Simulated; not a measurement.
## Transmission past a defect: Ir wire of staggered 4-rings about a central row, divacancy of Ir and Ir

Aim: how much does this defect scatter, and at which energies?

Method: DFT PBE, plane waves, PAW; relaxation of a wire's period, in the first sound run; inputs show where later runs differ.

Report form: the programs' logs are mostly left out.

**1. The starting structure**

The cell holds 10 atoms: 10 Ir. Its edges and angles: a = 11.397 Å, b = 11.397 Å, c = 4.707 Å, α = 90.0°, β = 90.0°, γ = 90.0°. Vacuum lies along a and b. The structure's axis is c.

**2. The relaxed wire**

Band widths follow the bond lengths, so the wire is relaxed first. The atoms and the third cell vector are free; the box across stays fixed as vacuum. Moments are seeded so that a magnetic state can form if it lies lower. A Fermi-Dirac smearing is set since the result may be a metal. The pressure printed is a third of the stress's trace over the whole box, vacuum included; only the stress along the axis is relaxed.

The input, input.yaml:

```yaml
crystal:
  lattice:
    - [11.397, 0.0, 0.0]
    - [0.0, 11.397, 0.0]
    - [0.0, 0.0, 4.7067855783]
  atoms:
    - { symbol: Ir, position: [0.29832412, 0.500014278, 0.0], spin: 0.8 }
    - { symbol: Ir, position: [0.500014278, 0.701704435, 0.0], spin: 0.8 }
    - { symbol: Ir, position: [0.500014278, 0.29832412, 0.0], spin: 0.8 }
    - { symbol: Ir, position: [0.701704435, 0.500014278, 0.0], spin: 0.8 }
    - { symbol: Ir, position: [0.500014278, 0.500014278, 0.25], spin: 0.8 }
    - { symbol: Ir, position: [0.3573978, 0.642630756, 0.5], spin: 0.8 }
    - { symbol: Ir, position: [0.3573978, 0.3573978, 0.5], spin: 0.8 }
    - { symbol: Ir, position: [0.642630756, 0.642630756, 0.5], spin: 0.8 }
    - { symbol: Ir, position: [0.642630756, 0.3573978, 0.5], spin: 0.8 }
    - { symbol: Ir, position: [0.500014278, 0.500014278, 0.75], spin: 0.8 }
magnetization:
  spin_polarized: true
kpoints:
  mp_grid: { grid: [1, 1, 17] }
scf:
  occupations: { method: fermi_dirac, width: 0.05 }
hamiltonian:
  xc: pbe
relax:
  cell: { fix: [a, b, alpha, beta, gamma] }
  max_steps: 60
```

Launch:

```
$ dft run input.yaml --threads 16 --pin off --max-ram 61440MiB --backend cuda --events-out ev --progress --plain --runs-dir out --max-vram 78GiB
```

The job ended after 15 s (1 × NVIDIA GB200 with 16 threads of Arm Neoverse V2, shared host; peak memory 1.3 GiB).

Step by step:

| step | energy less that of the first step (eV) | largest force component (eV/Å) | pressure (GPa) | volume (Å³) |
| --- | --- | --- | --- | --- |
| 1 | 0.0000 | 1.6352 | -2.60 | 611.37 |
| 2 | -0.0899 | 2.2939 | 5.15 | 622.53 |
| 3 | -0.8684 | 0.3858 | -0.74 | 634.00 |
| 4 | -0.8964 | 0.0704 | -0.11 | 634.29 |
| 5 | -0.8973 | 0.0046 | 0.02 | 634.90 |
| 6 | -0.8994 | 0.0046 | 0.01 | 634.90 |

The log counts 1 steps on a newly chosen plane-wave basis, not all of them marked here; energy and pressure can jump at such steps.

The run keeps the 16 symmetry operations that it works with, so distortions that break them were not tested.

```csv
cell as run,before,after,change
c (Å),4.707,4.888,+3.8 %
```

The atoms that moved most (Å, along periodic axes as changes of fractional coordinates times the final cell, across vacuum about the mean position):

```
atom      dx      dy     dz  length
 Ir1   0.126   0.000  0.000   0.126
 Ir3   0.000   0.126  0.000   0.126
 Ir2   0.000  -0.126  0.000   0.126
 Ir4  -0.126   0.000  0.000   0.126
 Ir8  -0.089  -0.089  0.000   0.125
 Ir6   0.089  -0.089  0.000   0.125
 Ir9  -0.089   0.089  0.000   0.125
 Ir7   0.089   0.089  0.000   0.125
```

Numbers from this step:

```yaml
energy_at_zero_smearing: -119329.7537 eV
total_moment: 0.9697 μB
absolute_moment: 1.018 μB
cell_length_along_the_wire: 4.888 Å
```

The cell's length comes to 4.888 Å with an absolute moment of 1.02 μB a cell.

**3. Bands of the perfect wire**

This step: DFT PBE, plane waves, PAW; channels and complex bands of a perfect wire.

At the relaxed period the Bloch states of the perfect wire are found at each energy: those that move forward count the open channels, and those that decay describe how a disturbance dies away inside the wire itself. An energy step of 0.035 eV is under the 0.039 eV that the program asks for its thermal average at 300 K.

The input, input.yaml:

```yaml
crystal:
  lattice:
    - [11.397, 0.0, 0.0]
    - [0.0, 11.397, 0.0]
    - [0.0, 0.0, 4.8879316834]
  atoms:
    - { symbol: Ir, position: [0.309360104, 0.500014278, 0.0], spin: 0.12 }
    - { symbol: Ir, position: [0.500014278, 0.690668452, 0.0], spin: 0.12 }
    - { symbol: Ir, position: [0.500014278, 0.309360104, 0.0], spin: 0.12 }
    - { symbol: Ir, position: [0.690668452, 0.500014278, 0.0], spin: 0.12 }
    - { symbol: Ir, position: [0.500014278, 0.500014278, 0.250082911] }
    - { symbol: Ir, position: [0.365182209, 0.634846347, 0.5], spin: 0.12 }
    - { symbol: Ir, position: [0.365182209, 0.365182209, 0.5], spin: 0.12 }
    - { symbol: Ir, position: [0.634846347, 0.634846347, 0.5], spin: 0.12 }
    - { symbol: Ir, position: [0.634846347, 0.365182209, 0.5], spin: 0.12 }
    - { symbol: Ir, position: [0.500014278, 0.500014278, 0.749917089] }
magnetization:
  spin_polarized: true
kpoints:
  mp_grid: { grid: [1, 1, 17] }
scf:
  occupations: { method: fermi_dirac, width: 0.05 }
hamiltonian:
  xc: pbe
output:
  transmission:
    e_range: [-1.5, 1.5]
    de: 0.035
    kmesh: [1, 1]
    reduced_basis: true
    leads: [[0, 0]]
```

It took 9.5 min on 1 × NVIDIA GB200 with 16 threads; peak memory 13 GiB; 2.1 h of CPU time.

Numbers from this step:

| Quantity | Value |
| --- | --- |
| energy at zero smearing | -119329.7538 eV |
| total moment | 0.9695 μB |
| channels at the energy nearest the Fermi level, spin up | 9 |
| channels at the energy nearest the Fermi level, spin down | 7 |
| conductance of the lead as this run defines it | 6.504 G₀ |
| band gap | 0 eV |

Table of open channels of the lead by energy, zero at the Fermi level:

| energy (eV) | spin up | spin down |
| --- | --- | --- |
| -1.50 | 5 | 5 |
| -1.43 | 5 | 5 |
| -1.32 | 7 | 7 |
| -1.25 | 7 | 7 |
| -1.19 | 7 | 7 |
| -1.11 | 6 | 7 |
| -1.01 | 6 | 6 |
| -0.94 | 5 | 6 |
| -0.87 | 10 | 4 |
| -0.77 | 12 | 10 |
| -0.69 | 14 | 12 |
| -0.62 | 10 | 10 |
| -0.52 | 12 | 10 |
| -0.45 | 12 | 12 |
| -0.38 | 12 | 12 |
| -0.31 | 8 | 12 |
| -0.20 | 8 | 8 |
| -0.14 | 5 | 8 |
| -0.07 | 7 | 7 |
| 0.01 | 9 | 7 |
| 0.04 | 5 | 7 |
| 0.11 | 5 | 7 |
| 0.18 | 5 | 7 |
| 0.28 | 7 | 6 |
| 0.35 | 7 | 7 |
| 0.42 | 7 | 7 |
| 0.49 | 5 | 9 |
| 0.60 | 5 | 5 |
| 0.67 | 11 | 5 |
| 0.74 | 4 | 7 |
| 0.84 | 5 | 5 |
| 0.92 | 6 | 6 |
| 0.98 | 5 | 6 |
| 1.09 | 5 | 5 |
| 1.16 | 5 | 5 |
| 1.23 | 6 | 5 |
| 1.30 | 6 | 6 |
| 1.41 | 6 | 6 |
| 1.48 | 6 | 6 |

Spin up; the slowest values at each energy, most degenerate partners merged, listed up to 1.5 1/Å. Table of Im kz of the slowest decaying states by energy, zero at the Fermi level:

| energy (eV) | decay 1 (Å⁻¹) | decay 2 (Å⁻¹) | decay 3 (Å⁻¹) | decay 4 (Å⁻¹) |
| --- | --- | --- | --- | --- |
| -1.500 | 0.0697 | 0.0715 | 0.176 | 0.258 |
| -1.395 | 0.179 | 0.242 | 0.365 | 0.367 |
| -1.290 | 0.174 | 0.222 | 0.332 | 0.357 |
| -1.185 | 0.163 | 0.196 | 0.287 | 0.344 |
| -1.115 | 0.0119 | 0.149 | 0.174 | 0.249 |
| -1.010 | 0.0276 | 0.112 | 0.129 | 0.165 |
| -0.905 | 0.0298 | 0.0665 | 0.0783 | 0.356 |
| -0.800 | 0.131 | 0.403 | 0.511 | 0.517 |
| -0.695 | 0.0363 | 0.0812 | 0.432 | 0.503 |
| -0.590 | 0.0626 | 0.0998 | 0.119 | 0.204 |
| -0.485 | 0.129 | 0.180 | 0.263 | 0.407 |
| -0.415 | 0.143 | 0.208 | 0.288 | 0.374 |
| -0.310 | 0.121 | 0.159 | 0.24 | 0.316 |
| -0.205 | 0.170 | 0.189 | 0.249 | 0.264 |
| -0.100 | 0.0950 | 0.105 | 0.147 | 0.177 |
| 0.005 | 0.18 | 0.203 | 0.210 | 0.250 |
| 0.110 | 0.178 | 0.214 | 0.215 | 0.230 |
| 0.215 | 0.168 | 0.260 | 0.283 | 0.285 |
| 0.285 | 0.153 | 0.249 | 0.254 | 0.324 |
| 0.390 | 0.0962 | 0.226 | 0.329 | 0.336 |
| 0.495 | 0.0282 | 0.187 | 0.310 | 0.332 |
| 0.600 | 0.117 | 0.212 | 0.248 | 0.333 |
| 0.705 | 0.191 | 0.289 | 0.332 | 0.453 |
| 0.810 | 0.0165 | 0.0766 | 0.324 | 0.327 |
| 0.915 | 0.117 | 0.319 | 0.392 | 0.394 |
| 0.985 | 0.0321 | 0.137 | 0.311 | 0.421 |
| 1.090 | 0.111 | 0.162 | 0.221 | 0.365 |
| 1.195 | 0.0814 | 0.152 | 0.182 | 0.381 |
| 1.300 | 0.183 | 0.200 | 0.351 | 0.460 |
| 1.405 | 0.208 | 0.216 | 0.333 | 0.488 |

Spin down; the slowest values at each energy, most degenerate partners merged, listed up to 1.5 1/Å. Im kz of the slowest decaying states against energy, zero at the Fermi level:

```csv
energy (eV),decay 1 (Å⁻¹),decay 2 (Å⁻¹),decay 3 (Å⁻¹),decay 4 (Å⁻¹)
-1.500,0.0842,0.0857,0.165,0.261
-1.395,0.0476,0.0508,0.173,0.248
-1.290,0.175,0.231,0.359,0.360
-1.185,0.171,0.211,0.322,0.349
-1.115,0.164,0.194,0.291,0.339
-1.010,0.0404,0.146,0.161,0.233
-0.905,0.0354,0.110,0.112,0.127
-0.800,0.0764,0.117,0.381,0.513
-0.695,0.0558,0.128,0.416,0.505
-0.590,0.0312,0.081,0.0836,0.441
-0.485,0.106,0.121,0.134,0.425
-0.415,0.138,0.153,0.196,0.397
-0.310,0.156,0.199,0.248,0.350
-0.205,0.146,0.169,0.231,0.281
-0.100,0.138,0.177,0.200,0.230
0.005,0.182,0.187,0.200,0.232
0.110,0.182,0.219,0.225,0.248
0.215,0.146,0.153,0.175,0.233
0.285,0.118,0.165,0.186,0.196
0.390,0.128,0.230,0.311,0.313
0.495,0.197,0.290,0.318,0.393
0.600,0.153,0.186,0.244,0.320
0.705,0.273,0.320,0.445,0.448
0.810,0.0561,0.256,0.317,0.333
0.915,0.106,0.311,0.342,0.382
0.985,0.128,0.304,0.382,0.411
1.090,0.0815,0.154,0.290,0.433
1.195,0.133,0.160,0.176,0.365
1.300,0.168,0.195,0.357,0.417
1.405,0.196,0.211,0.338,0.453
```

By hand: the program gives 3.8796 × 10^14 S/m² over the cell's cross-section of 129.89 Å² = 1.299 × 10^-18 m², so one cell conducts 5.039 × 10^-4 S. Divided by G0 = 2e²/h = 7.748 × 10^-5 S this is 6.50 G0, a resistance of 1.98 kΩ.

At the computed energy nearest the Fermi level there are 9 spin-up and 7 spin-down channels, and the thermal average gives 6.50 G₀.

**4. Relaxing the junction**

This step: DFT PBE, plane waves, PAW; relaxation of a junction in a wire, ends held.

System of this step: Ir wire of staggered 4-rings about a central row, divacancy of Ir and Ir. The cell holds 68 atoms: 68 Ir. Cell: a = 11.397 Å, b = 11.397 Å, c = 34.216 Å, α = 90.0°, β = 90.0°, γ = 90.0°. Regions: held atoms, 40 atoms (40 Ir); free atoms, 28 atoms (28 Ir). Vacuum lies along a and b. The structure's axis is c.

28 atoms at the defect are free to relax, while 40 stay where the perfect wire has them, so that the ends still repeat as a lead.

The input, input.yaml:

```yaml
crystal:
  lattice:
    - [11.397, 0.0, 0.0]
    - [0.0, 11.397, 0.0]
    - [0.0, 0.0, 34.2155217835]
  atoms:
    - { symbol: Ir, position: [0.309360104, 0.500014278, 0.0], spin: 0.12 }
    - { symbol: Ir, position: [0.500014278, 0.690668452, 0.0], spin: 0.12 }
    - { symbol: Ir, position: [0.500014278, 0.309360104, 0.0], spin: 0.12 }
    - { symbol: Ir, position: [0.690668452, 0.500014278, 0.0], spin: 0.12 }
    - { symbol: Ir, position: [0.500014278, 0.500014278, 0.03572613] }
    - { symbol: Ir, position: [0.365182209, 0.634846347, 0.071428571], spin: 0.12 }
    - { symbol: Ir, position: [0.365182209, 0.365182209, 0.071428571], spin: 0.12 }
    - { symbol: Ir, position: [0.634846347, 0.634846347, 0.071428571], spin: 0.12 }
[... 56 atom lines left out ...]
    - { symbol: Ir, position: [0.365182209, 0.365182209, 0.928571429], spin: 0.12 }
    - { symbol: Ir, position: [0.634846347, 0.634846347, 0.928571429], spin: 0.12 }
    - { symbol: Ir, position: [0.634846347, 0.365182209, 0.928571429], spin: 0.12 }
    - { symbol: Ir, position: [0.500014278, 0.500014278, 0.96427387] }
magnetization:
  spin_polarized: true
kpoints:
  mp_grid: { grid: [1, 1, 1] }
scf:
  occupations: { method: fermi_dirac, width: 0.1 }
hamiltonian:
  xc: pbe
relax:
  constraints:
    - { sites: [0, 1, 2, 3, 4, 5, 6, 7, 8, 9, 10, 11, 12, 13, 14, 15, 16, 17, 18, 19, 48, 49, 50, 51, 52, 53, 54, 55, 56, 57, 58, 59, 60, 61, 62, 63, 64, 65, 66, 67] }
  f_tol: 0.04
  max_steps: 35
```

It took 2.4 min on 1 × NVIDIA GB200 with 16 threads; peak memory 3 GiB.

The run stopped without converging, so none of its numbers is a property of the system.

The program's message: “Error: geometry relaxation did not converge after 35 steps: max|allowed force component| = 9.20e-2 eV/Å (threshold 4.0e-2). Raise `relax.max_steps` over both its present limit and 35, loosen `relax.f_ …”

**5. Transmission**

This step: DFT PBE, plane waves, PAW; transmission of a junction in a wire.

The cell is now read as a scatterer between two semi-infinite leads, named by two sites one period apart. The scattering states in its self-consistent potential are matched to the leads' states at each energy. One point across is taken, as for a wire in vacuum.

The input, input.yaml:

```yaml
crystal:
  lattice:
    - [11.397, 0.0, 0.0]
    - [0.0, 11.397, 0.0]
    - [0.0, 0.0, 34.2155217835]
  atoms:
    - { symbol: Ir, position: [0.3093600948, 0.500014302, 0.0], spin: 0.12 }
    - { symbol: Ir, position: [0.500014302, 0.6906684215, 0.0], spin: 0.12 }
    - { symbol: Ir, position: [0.500014302, 0.3093600948, 0.0], spin: 0.12 }
    - { symbol: Ir, position: [0.6906684215, 0.500014302, 0.0], spin: 0.12 }
    - { symbol: Ir, position: [0.500014302, 0.500014302, 0.0357261248] }
    - { symbol: Ir, position: [0.3651822409, 0.6348463631, 0.0714285761], spin: 0.12 }
    - { symbol: Ir, position: [0.3651822409, 0.3651822409, 0.0714285761], spin: 0.12 }
    - { symbol: Ir, position: [0.6348463631, 0.6348463631, 0.0714285761], spin: 0.12 }
[... 56 atom lines left out ...]
    - { symbol: Ir, position: [0.3651822409, 0.3651822409, 0.9285714303], spin: 0.12 }
    - { symbol: Ir, position: [0.6348463631, 0.6348463631, 0.9285714303], spin: 0.12 }
    - { symbol: Ir, position: [0.6348463631, 0.3651822409, 0.9285714303], spin: 0.12 }
    - { symbol: Ir, position: [0.500014302, 0.500014302, 0.9642738816] }
magnetization:
  spin_polarized: true
kpoints:
  mp_grid: { grid: [1, 1, 3] }
scf:
  occupations: { method: fermi_dirac, width: 0.05 }
hamiltonian:
  xc: pbe
output:
  transmission:
    e_range: [-1.5, 1.5]
    de: 0.035
    kmesh: [1, 1]
    reduced_basis: true
    leads: [[58, 0]]
  dos: { projected: true, e_range: [-4, 3] }
  write_potential: true
  write_density: true
  volumetric_format: npy
  elf: true
```

Run time: 18 min. Hardware: 1 × NVIDIA GB200 with 16 threads; peak memory 19 GiB; 3.9 h of CPU time.

This step gave:

| Item | Value |
| --- | --- |
| energy at zero smearing | -811456.4795 eV |
| total moment | 6.090 μB |
| absolute moment | 8.200 μB |
| transmission at the energy nearest the Fermi level, spin up | 0.8599 |
| transmission at the energy nearest the Fermi level, spin down | 1.086 |
| channels at the energy nearest the Fermi level, spin up | 7 |
| step of the lead's Hamiltonian | 477 meV |
| conductance of the junction | 1.082 G₀ |

The transmission by energy, zero at the Fermi level:

| energy (eV) | spin up | spin down |
| --- | --- | --- |
| -1.500 | 1.05 | 0.915 |
| -1.395 | 1.66 | 1.81 |
| -1.290 | 1.54 | 1.08 |
| -1.185 | 2.20 | 1.94 |
| -1.150 | 2.96 | 2.46 |
| -1.115 | 2.35 | 2.89 |
| -1.010 | 1.86 | 1.9 |
| -0.905 | 2.12 | 1.44 |
| -0.800 | 2.37 | 2.06 |
| -0.765 | 2.41 | 1.94 |
| -0.695 | 2.14 | 2.38 |
| -0.660 | 1.92 | 2.45 |
| -0.625 | 2.29 | 2.11 |
| -0.590 | 2.17 | 2.45 |
| -0.485 | 2.08 | 2.22 |
| -0.450 | 2.46 | 2.09 |
| -0.415 | 2.39 | 1.82 |
| -0.310 | 1.91 | 1.84 |
| -0.205 | 1.51 | 1.63 |
| -0.100 | 0.860 | 1.77 |
| 0.005 | 0.860 | 1.09 |
| 0.110 | 0.701 | 1.19 |
| 0.215 | 1.16 | 1.46 |
| 0.285 | 1.81 | 0.937 |
| 0.390 | 1.58 | 1.46 |
| 0.495 | 1.52 | 1.93 |
| 0.600 | 1.59 | 1.23 |
| 0.705 | 1.32 | 1.88 |
| 0.775 | 2.28 | 2.04 |
| 0.810 | 1.41 | 1.90 |
| 0.915 | 1.37 | 1.39 |
| 0.985 | 1.32 | 1.81 |
| 1.090 | 1.90 | 1.82 |
| 1.195 | 2.29 | 2.14 |
| 1.300 | 2.29 | 2.16 |
| 1.405 | 2.48 | 2.41 |

Open channels of the lead against energy, zero at the Fermi level:

```csv
energy (eV),spin up,spin down
-1.50,5,5
-1.43,5,5
-1.32,7,7
-1.25,7,7
-1.19,7,6
-1.11,6,7
-1.01,6,6
-0.94,7,6
-0.87,10,4
-0.77,12,10
-0.69,12,12
-0.62,10,10
-0.52,10,12
-0.45,10,12
-0.38,12,10
-0.31,8,12
-0.20,8,8
-0.14,5,8
-0.07,7,7
0.01,7,7
0.04,5,7
0.11,5,7
0.18,5,7
0.28,7,5
0.35,7,7
0.42,9,7
0.49,5,9
0.60,5,5
0.67,7,5
0.74,5,7
0.84,6,5
0.92,6,6
0.98,5,6
1.09,5,5
1.16,5,5
1.23,6,5
1.30,6,6
1.41,6,6
1.48,6,6
```

Site moment by element, in μB:

```
element  atoms   mean  spread (r.m.s.)   least  largest
     Ir     68  0.071            0.096  -0.204    0.320
```

The atoms farthest from the mean of their element:

```csv
atom,"x, y, z (Å)",site moment (μB)
Ir29,"6.77, 5.72, 12.90",-0.204
Ir26,"4.18, 6.17, 12.25",-0.201
Ir23,"5.77, 3.23, 9.24",0.320
Ir34,"3.96, 7.39, 17.15",0.302
Ir21,"3.77, 4.74, 9.93",0.294
Ir35,"3.91, 4.96, 17.14",0.286
Ir22,"4.47, 7.39, 9.96",0.256
Ir28,"5.97, 7.97, 12.07",-0.073
```

By hand: the program gives 6.4559 × 10^13 S/m² over the cell's cross-section of 129.89 Å² = 1.299 × 10^-18 m², so one cell conducts 8.386 × 10^-5 S. Divided by G0 = 2e²/h = 7.748 × 10^-5 S this is 1.08 G0, a resistance of 11.9 kΩ.

The conductance is 1.08 G₀, with 7 spin-up and 7 spin-down channels open in the lead. The lead that this run cuts from its own cell is not the perfect wire: it conducts 6.35 G₀ against 6.50 G₀ and steps by 477 meV, through another magnetic order, a shifted level or moved atoms, so the run fails as a measure of the defect. The lead's Hamiltonian steps by 477.0 meV, which the program calls too much for a lead. The largest term of the program's error estimate is 544 %, from the steps of its leads' Hamiltonians or their offsets.

(Part 1 of 2 ends here.)

[Logs are printed without paths, hosts, clocks, repeated set-up lines and the standing remarks that a program may print on its own settings, such as how far it seeks lower states.]

[Hosts, paths, dates, database ids (printed as entryN), source tags and the programs' standing remarks are cut or masked in the printed files.]
